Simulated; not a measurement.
# Simulated STM of Au(110)-(1x3)-Cu surface alloy, part 2 of 3

What would an STM show on Au(110)-(1x3)-Cu surface alloy at several biases?

Plane-wave DFT, PBE, built-in PAW (the session's first sound run).

So far, work function, upper face (eV): step 2 (relaxing the slab) 4.77.

**3. Band densities for the images**

This step: plane-wave DFT, PBE, built-in PAW; Tersoff-Hamann images.

In the Tersoff-Hamann model the current follows the density of the states between the Fermi level and the bias, at the tip's place. That density is a faint tail, so the mesh is dense, empty bands are added and converged tightly, and narrow windows give the spectrum.

The input, input.yaml:

```yaml
crystal:
  lattice:
    - [12.24, 0.0, 0.0]
    - [0.0, 2.8849956672, 0.0]
    - [0.0, 0.0, 23.0699913345]
  atoms:
    - { symbol: Au, position: [1.7e-09, 0.0, 0.3684440049] }
    - { symbol: Au, position: [0.3333333317, 0.0, 0.3684440049] }
    - { symbol: Au, position: [0.6666666667, 0.0, 0.3684440049] }
    - { symbol: Au, position: [0.1666666667, 0.5, 0.4309710259] }
    - { symbol: Au, position: [0.5000000017, 0.5, 0.4309710259] }
    - { symbol: Au, position: [0.8333333317, 0.5, 0.4309710259] }
    - { symbol: Au, position: [-0.0024502154, 0.0, 0.497819323] }
    - { symbol: Au, position: [0.3357835488, 0.0, 0.497819323] }
    - { symbol: Au, position: [0.6666666667, 0.0, 0.4974325384] }
    - { symbol: Au, position: [0.1666666667, 0.5, 0.5649036897] }
    - { symbol: Au, position: [0.5049477446, 0.5, 0.5706345461] }
    - { symbol: Au, position: [0.8283855888, 0.5, 0.5706345461] }
    - { symbol: Au, position: [0.0001699182, 0.0, 0.6249992758] }
    - { symbol: Au, position: [0.3331634152, 0.0, 0.6249992758] }
    - { symbol: Cu, position: [0.6666666667, 0.0, 0.6118042338] }
kpoints:
  mp_grid: { grid: [6, 20, 1] }
hamiltonian:
  xc: pbe
scf:
  occupations: { method: fermi_dirac, width: 0.05 }
  convergence: { dr2_threshold: 1.0e-09 }
  n_extra_bands: 30
efield:
  axis: 3
  dipole_correction: true
  ramp_position: 0.97
  ramp_width: 0.06
output:
  band_densities:
    - { e_range: [-0.2, 0] }
    - { e_range: [-0.7, 0] }
    - { e_range: [-1.5, 0] }
    - { e_range: [0, 0.2] }
    - { e_range: [0, 0.7] }
    - { e_range: [0, 1.5] }
    - { e_range: [-2.0, -1.8] }
    - { e_range: [-1.8, -1.6] }
    - { e_range: [-1.6, -1.4] }
    - { e_range: [-1.4, -1.2] }
    - { e_range: [-1.2, -1.0] }
    - { e_range: [-1.0, -0.8] }
    - { e_range: [-0.8, -0.6] }
    - { e_range: [-0.6, -0.4] }
    - { e_range: [-0.4, -0.2] }
    - { e_range: [0.2, 0.4] }
    - { e_range: [0.4, 0.6] }
    - { e_range: [0.6, 0.8] }
    - { e_range: [0.8, 1.0] }
    - { e_range: [1.0, 1.2] }
    - { e_range: [1.2, 1.4] }
    - { e_range: [1.4, 1.6] }
    - { e_range: [1.6, 1.8] }
    - { e_range: [1.8, 2.0] }
  band_residual_tolerance: 0.0001
  dos: { projected: true, e_range: [-5, 4] }
  write_potential: true
  write_density: true
  volumetric_format: npy
```

Launch:

```sh
$ dft run input.yaml --threads 4 --pin off --max-ram 12288MiB --backend cpu --events-out ev --progress --plain --runs-dir out
```

Numbers of over 12 decimals in the logs are rounded to 6 here.

Log:

```text
[...]
Crystal: 15 atoms, lattice volume = 814.656 Å³
Basis set: ecut = 420 eV, 15873 PW (Γ)
Bands: 173, of which v1, the nominal top of the filled ones, is band 143 counted from 1 (142 counted from 0)
Symmetry: 4 space group operations
[...]
k-points: 44 of 120
[...]
SCF iter   1: F=—  HF=-190711.622698 eV  |F-HF|=—  |Δ(HF+E_count)|=         —  Δρ=1.98e-3  dr2=2.12e-1  ethr=1.77e-3  p=0.013 e·Å  D=2.95e-3 V/Å  ΔV_dip=-0.07 eV  dr2_dipole=1.29e-2  V_vac-E_F(+/−)=4.60/4.67 eV  ⟨swp⟩=6.9  Hψ=30603  notcnv=0  defer=509
[...]
SCF iter  11: F=-190711.639118 eV  HF=-190711.639118 eV  |F-HF|=1.86e-9  |Δ(HF+E_count)|=  7.57e-10  Δρ=8.32e-8  dr2=6.11e-11  ethr=1.00e-12  p=0.036 e·Å  D=8.00e-3 V/Å  ΔV_dip=-0.18 eV  dr2_dipole=1.06e-12  V_vac-E_F(+/−)=4.80/4.98 eV  ⟨swp⟩=22.5  Hψ=34198  notcnv=0
SCF 1 converged in 11 iterations: F = -190711.639118 eV  dr2 = 6.11e-11
[...]
WARN: The output density's exchange-correlation potential varies sharply where the density is thin. Do not read a vacuum level from v_tot or v_xc, or from such a field of the output density. On a cell that repeats whose density bears no net charge and no dipole along the vacuum's axis use v_es (v_loc + v_h of the components); under efield.dipole_correction with no amplitude use v_es + v_field, which holds any externa [...]
SCF converged after 11 iterations
Free energy (F): -190711.639118 eV
[...]
Internal energy: -190711.602365 eV  (E = F + TS)
E sigma→0 (E₀):  -190711.620742 eV
Entropy (-TS):   -0.036753 eV (-2.450 meV/atom)
Fermi energy:    2.837204 eV
Dipole field:    D = 0.008004 V/Å  (p = 0.036036 e·Å, saw-weighted, corrected)
Work function:   Φ+ = 4.8002 eV   Φ− = 4.9849 eV
[...]
--- Band table (eV; the first three rows and the last of 44) ---
  k-point 0: bands = [... 139 lower, 1.3803, 1.4313, 1.5916, 1.5970, 1.6377, 1.9459, 2.0462, 3.1676, ... 26 higher]
  k-point 1: bands = [... 139 lower, 1.3485, 1.5099, 1.5342, 1.6920, 1.7355, 2.1125, 2.1943, 3.2478, ... 26 higher]
  k-point 2: bands = [... 139 lower, 1.3167, 1.4671, 1.6207, 1.9442, 2.0091, 2.4499, 2.5312, 3.4540, ... 26 higher]
  k-point 43: bands = [... 139 lower, 3.4046, 3.6328, 3.8648, 4.0162, 4.1366, 4.1545, 5.3883, 5.4793, ... 26 higher]
--- Band densities, each state counted as filled ---
  window                                       electrons  max residual (eV)  cut levels
  e_range: [-0.2, 0]                            1.000000             2.0e-6           0
  e_range: [-0.7, 0]                            3.200000             2.2e-6           0
  e_range: [-1.5, 0]                           10.483333             2.2e-6           0
  e_range: [0, 0.2]                             0.833333             1.8e-5           0
  e_range: [0, 0.7]                             3.266667             4.2e-5           0
  e_range: [0, 1.5]                             8.033333             4.2e-5           0
  e_range: [-2, -1.8]                           8.950000             2.2e-6           0
  e_range: [-1.8, -1.6]                         5.983333             2.1e-6           0
  e_range: [-1.6, -1.4]                         5.883333             2.1e-6           0
  e_range: [-1.4, -1.2]                         2.033333             2.1e-6           0
  e_range: [-1.2, -1]                           1.450000             2.2e-6           0
  e_range: [-1, -0.8]                           0.650000             2.1e-6           0
  e_range: [-0.8, -0.6]                         1.150000             2.0e-6           0
  e_range: [-0.6, -0.4]                         1.033333             2.2e-6           0
  e_range: [-0.4, -0.2]                         0.666667             2.1e-6           0
  e_range: [0.2, 0.4]                           0.916667             2.0e-5           0
  e_range: [0.4, 0.6]                           1.150000             4.2e-5           0
  e_range: [0.6, 0.8]                           1.083333             3.6e-5           0
  e_range: [0.8, 1]                             1.133333             4.0e-5           0
  e_range: [1, 1.2]                             1.200000             3.1e-5           0
  e_range: [1.2, 1.4]                           1.016667             2.7e-5           0
  e_range: [1.4, 1.6]                           1.216667             3.5e-5           0
  e_range: [1.6, 1.8]                           1.000000             2.2e-5           0
  e_range: [1.8, 2]                             1.066667             2.1e-5           0
```

Run time: 4.7 min. Hardware: 4 threads of Arm Neoverse V2, shared host; peak memory 6.8 GiB.

The column dr2 measures how far the density is from self-consistency, as an energy; F and HF (Harris–Foulkes) agree once it is small.

Numbers from this step:

* energy at zero smearing: -190711.6207 eV
* work function, upper face: 4.800 eV
* work function, lower face: 4.985 eV
* dipole along the normal: 0.03604 e·Å
* decay constant at -0.2 V: 1.278 Å⁻¹
* decay constant at -0.7 V: 1.274 Å⁻¹
* decay constant at -1.5 V: 1.266 Å⁻¹
* decay constant at +0.2 V: 1.265 Å⁻¹
* decay constant at +0.7 V: 1.086 Å⁻¹
* decay constant at +1.5 V: 1.049 Å⁻¹
* step between the vacuum levels: -0.1847 eV

Tip height over the top atom over a1 and a2. Constant current at the density 5.352e-06 e/Å^3, sample bias +0.2 V.

Ten even steps from '_' (3.21 Å) to '@' (3.72 Å):
```
@@@@%%**++==++**%%@@@@@@%%##==::______......______::==##%%@@
@@@@%%**++==++**%%@@@@@@%%**==::______......______::==**%%@@
@@@@%%**++==++**%%@@@@@@%%**==::______......______::==**%%@@
@@@@%%**======**%%@@@@@@%%**==::______......______::==**%%@@
@@%%##**==--==**##%%@@@@%%**==::______......______::==**%%@@
@@%%##**==--==**##%%@@%%##**==..______......______..==**##%%
@@%%##++==--==++##%%@@%%##**--..______......______..--**##%%
%%%%##++==--==++##%%%%%%##++--..______......______..--++##%%
%%%%##++==--==++##%%%%%%##++--..______......______..--++##%%
%%%%##++==--==++##%%%%%%##++--..________..________..--++##%%
%%%%##++==--==++##%%%%%%##++--..______......______..--++##%%
%%%%##++==--==++##%%%%%%##++--..______......______..--++##%%
@@%%##++==--==++##%%@@%%##**--..______......______..--**##%%
@@%%##**==--==**##%%@@%%##**==..______......______..==**##%%
@@%%##**==--==**##%%@@@@%%**==::______......______::==**%%@@
@@@@%%**======**%%@@@@@@%%**==::______......______::==**%%@@
@@@@%%**++==++**%%@@@@@@%%**==::______......______::==**%%@@
@@@@%%**++==++**%%@@@@@@%%**==::______......______::==**%%@@
@@@@%%**++==++**%%@@@@@@%%##==::______......______::==##%%@@
@@@@%%**++==++**%%@@@@@@%%##==::______......______::==##%%@@
```
Columns: a1 from 0 to 0.967; rows upwards: a2 from 0 to 0.95.

Tip height over the top atom over a1 and a2. Constant current at the density 4.820e-05 e/Å^3, sample bias +0.7 V.

Ten even steps from '0' (3.16 Å) to '9' (3.73 Å):
```
998765678999875210000000125789
998765678999874210000000124789
998755578999874210000000124789
998755578999864210000000124689
998755578999864200000000024689
998755578999864200000000024689
998654568999864200000000024689
998654568999864200000000024689
998654568999864200000000024689
998654568999864200000000024689
998654568999864200000000024689
998654568999864200000000024689
998654568999864200000000024689
998755578999864200000000024689
998755578999864200000000024689
998755578999864210000000124689
998755578999874210000000124789
998765678999874210000000124789
998765678999875210000000125789
998765678999875210000000125789
```
Columns: a1 from 0 to 0.967; rows upwards: a2 from 0 to 0.95.

Tip height over the top atom over a1 and a2. Constant current at the density 1.851e-04 e/Å^3, sample bias +1.5 V.

Ten even steps from '0' (3.22 Å) to '9' (3.73 Å):
```
998643468999864100112110014689
998643468999864100112110014689
998643468999864100112110014689
997532357999864100112110014689
997532357999863100112110013689
997532357999863100112110013689
987532357899863100011100013689
987532357899763100011100013679
987532357899763100011100013679
987532357899763100011100013679
987532357899763100011100013679
987532357899763100011100013679
987532357899863100011100013689
997532357999863100112110013689
997532357999863100112110013689
997532357999864100112110014689
998643468999864100112110014689
998643468999864100112110014689
998643468999864100112110014689
998643468999864100112110014689
```
Columns: a1 from 0 to 0.967; rows upwards: a2 from 0 to 0.95.

Tip height over the top atom over a1 and a2. Constant current at the density 1.963e-05 e/Å^3, sample bias -0.7 V.

Ten even steps from '_' (3.26 Å) to '@' (3.70 Å):
```
@@@@%%**++==++**%%@@@@@@%%**==::____....::....____::==**%%@@
@@@@%%**======**%%@@@@@@%%**==::____....::....____::==**%%@@
@@@@%%**======**%%@@@@@@%%**==..____..........____..==**%%@@
@@@@%%**==--==**%%@@@@@@%%**--..____..........____..--**%%@@
@@@@##**==--==**##@@@@@@##**--..______......______..--**##@@
@@%%##**==--==**##%%@@%%##++--..______......______..--++##%%
@@%%##++==--==++##%%@@%%##++--..______......______..--++##%%
%%%%##++==--==++##%%%%%%##++--..______......______..--++##%%
%%%%##++------++##%%%%%%##++--..______......______..--++##%%
%%%%##++------++##%%%%%%##++--..______......______..--++##%%
%%%%##++------++##%%%%%%##++--..______......______..--++##%%
%%%%##++==--==++##%%%%%%##++--..______......______..--++##%%
@@%%##++==--==++##%%@@%%##++--..______......______..--++##%%
@@%%##**==--==**##%%@@%%##++--..______......______..--++##%%
@@@@##**==--==**##@@@@@@##**--..______......______..--**##@@
@@@@%%**==--==**%%@@@@@@%%**--..____..........____..--**%%@@
@@@@%%**======**%%@@@@@@%%**==..____..........____..==**%%@@
@@@@%%**======**%%@@@@@@%%**==::____....::....____::==**%%@@
@@@@%%**++==++**%%@@@@@@%%**==::____....::....____::==**%%@@
@@@@%%**++==++**%%@@@@@@%%**==::____....::....____::==**%%@@
```
Columns: a1 from 0 to 0.967; rows upwards: a2 from 0 to 0.95.

Density over a1 and a2. Constant height 3.5 Å over the top atom, sample bias -1.5 V.

Ten even steps from '_' (2.88 × 1e-5 e/Å³) to '@' (8.78 × 1e-5 e/Å³):
```
@@@@##++--::--++##@@@@@@##==::..______......______..::==##@@
@@@@##++--::--++##@@@@@@##==::..______......______..::==##@@
@@%%##++--::--++##%%@@%%**==::________......________::==**%%
@@%%##==--::--==##%%@@%%**==::__________..__________::==**%%
@@%%**==--::--==**%%@@%%**==::__________..__________::==**%%
%%%%**==--::--==**%%%%%%**==::______________________::==**%%
%%%%**==::::::==**%%%%##**--::______________________::--**##
%%##**==::::::==**##%%##++--..______________________..--++##
%%##**==::::::==**##%%##++--..______________________..--++##
%%##**==::::::==**##%%##++--..______________________..--++##
%%##**==::::::==**##%%##++--..______________________..--++##
%%##**==::::::==**##%%##++--..______________________..--++##
%%%%**==::::::==**%%%%##**--::______________________::--**##
%%%%**==--::--==**%%%%%%**==::______________________::==**%%
@@%%**==--::--==**%%@@%%**==::__________..__________::==**%%
@@%%##==--::--==##%%@@%%**==::__________..__________::==**%%
@@%%##++--::--++##%%@@%%**==::________......________::==**%%
@@@@##++--::--++##@@@@@@##==::..______......______..::==##@@
@@@@##++--::--++##@@@@@@##==::..______......______..::==##@@
@@@@##++------++##@@@@@@##==::..______......______..::==##@@
```
Columns: a1 from 0 to 0.967; rows upwards: a2 from 0 to 0.95.

Table of local density of states 4 A over the top atom by energy, zero at the Fermi level; values in e/(Å³ eV):

```
energy (eV)  mean over the cell  over Cu (atom 15)  over Au (atom 13)
      -1.90              4.3e-6             7.3e-7             1.1e-5
      -1.70              3.8e-6             2.0e-6             8.4e-6
      -1.50              4.3e-6             3.8e-6             6.4e-6
      -1.30              1.3e-5             3.6e-6             2.3e-5
      -1.10              1.7e-5             1.5e-5             2.4e-5
      -0.90              8.7e-6             6.6e-6             1.4e-5
      -0.70              1.1e-5             9.0e-6             1.6e-5
      -0.50              7.1e-6             5.2e-6             1.1e-5
      -0.30              6.5e-6             4.0e-6             1.0e-5
      -0.10              7.9e-6             4.5e-6             1.3e-5
       0.10              7.6e-6             4.5e-6             1.3e-5
       0.30              9.1e-6             4.3e-6             1.5e-5
       0.50              3.8e-5             2.2e-5             5.6e-5
       0.70              5.4e-5             2.4e-5             8.8e-5
       0.90              5.9e-5             3.5e-5             9.2e-5
       1.10              7.2e-5             5.9e-5             1.1e-4
       1.30              4.4e-5             4.1e-5             6.4e-5
       1.50              7.2e-5             6.6e-5             1.0e-4
       1.70              5.0e-5             6.0e-5             6.9e-5
       1.90              9.1e-5             8.1e-5             1.5e-4
```

States from -0.7 to 0 eV. Table of planar mean of the window's density by height over the top atom:

```
height over the top atom (Å)  planar mean of the window's density (e/Å³)
                        1.50                                     0.00219
                        1.75                                     0.00129
                        2.00                                      7.3e-4
                        2.25                                      4.1e-4
                        2.50                                      2.3e-4
                        2.75                                      1.3e-4
                        3.00                                      6.8e-5
                        3.25                                      3.7e-5
                        3.50                                      2.0e-5
                        3.75                                      1.0e-5
                        4.00                                      5.5e-6
                        4.25                                      2.9e-6
                        4.50                                      1.5e-6
                        4.75                                      8.0e-7
                        5.00                                      4.2e-7
                        5.25                                      2.2e-7
                        5.50                                      1.1e-7
                        5.75                                      6.0e-8
                        6.00                                      3.1e-8
                        6.25                                      1.6e-8
                        6.50                                      8.5e-9
                        6.75                                      4.5e-9
                        7.00                                      2.4e-9
```

Projected DOS per atom over height of the atomic layer and energy from the Fermi level. Layers: Au3 Au3 Au3 Au3 CuAu2 from below.

Ten even steps from '0' (0.09 states/eV) to '9' (4.54 states/eV), each cell a mean:
```
00000
00000
00000
00000
00000
00000
00000
00000
00000
00000
00000
00000
00001
21229
75437
74335
74444
63545
54454
54554
45352
36463
```
Columns: height of the atomic layer (Å) from 8.5 to 14.3 (not evenly spaced); rows upwards: energy from the Fermi level (eV) from -4.97 to 3.92.

Band density in the ca plane at fractional y = 0.000, with atoms of Au and Cu within 0.2 Å of it.

Values in units of 1e-2 Å⁻³, 13 rows by 16 columns, each cell a mean:
```
0.0 0.2 0.7 0.8 0.1 0.8 0.9 0.1 0.7 0.7 0.2 0.0 0.0 0.0 0.0 0.0
0.0 0.1 0.3 0.2 0.2 0.2 0.2 0.2 0.2 0.2 0.1 0.0 0.0 0.0 0.0 0.0
0.0 0.1 0.2 0.2 0.2 0.2 0.1 0.2 0.2 0.2 0.0 0.0 0.0 0.0 0.0 0.0
0.0 0.2 0.7 0.6 0.1 0.7 0.7 0.2 1.0 0.4 0.1 0.0 0.0 0.0 0.0 0.0
0.0 0.2 0.9 1.1 0.1 1.0 1.2 0.2 3.5 0.6 0.1 0.0 0.0 0.0 0.0 0.0
0.0 0.1 0.4 0.3 0.2 0.2 0.2 0.2 0.3 0.2 0.0 0.0 0.0 0.0 0.0 0.0
0.0 0.1 0.2 0.2 0.2 0.2 0.1 0.2 0.2 0.1 0.0 0.0 0.0 0.0 0.0 0.0
0.0 0.1 0.5 0.3 0.1 0.4 0.4 0.1 0.3 0.4 0.1 0.0 0.0 0.0 0.0 0.0
0.0 0.2 0.9 1.2 0.1 1.1 1.2 0.2 1.0 0.9 0.2 0.0 0.0 0.0 0.0 0.0
0.0 0.1 0.6 0.4 0.1 0.4 0.4 0.1 0.4 0.6 0.1 0.0 0.0 0.0 0.0 0.0
0.0 0.0 0.2 0.2 0.2 0.1 0.1 0.2 0.2 0.2 0.0 0.0 0.0 0.0 0.0 0.0
0.0 0.1 0.3 0.2 0.1 0.2 0.2 0.1 0.2 0.3 0.1 0.0 0.0 0.0 0.0 0.0
0.0 0.2 0.8 0.9 0.1 0.9 1.0 0.1 0.8 0.9 0.2 0.0 0.0 0.0 0.0 0.0
```
Columns run along c (16.0 Å, from fractional 0.24 to 0.94 of the cell), rows up along a (12.2 Å). Atoms in or near the plane, at fractional coordinates: Au at (0.37, 0.00), Au at (0.37, 0.33), Au at (0.37, 0.67), Au at (0.50, 0.00), Au at (0.50, 0.34), Au at (0.50, 0.67), Au at (0.62, 0.00), Au at (0.62, 0.33), Cu at (0.61, 0.67).

(Continued in part 3 of 3.)

[Logs are printed without paths, hosts, clocks, repeated set-up lines and the standing remarks that a program may print on its own settings, such as how far it seeks lower states.]

[Hosts, paths, dates, database ids (printed as entryN), source tags and the programs' standing remarks are cut or masked in the printed files.]
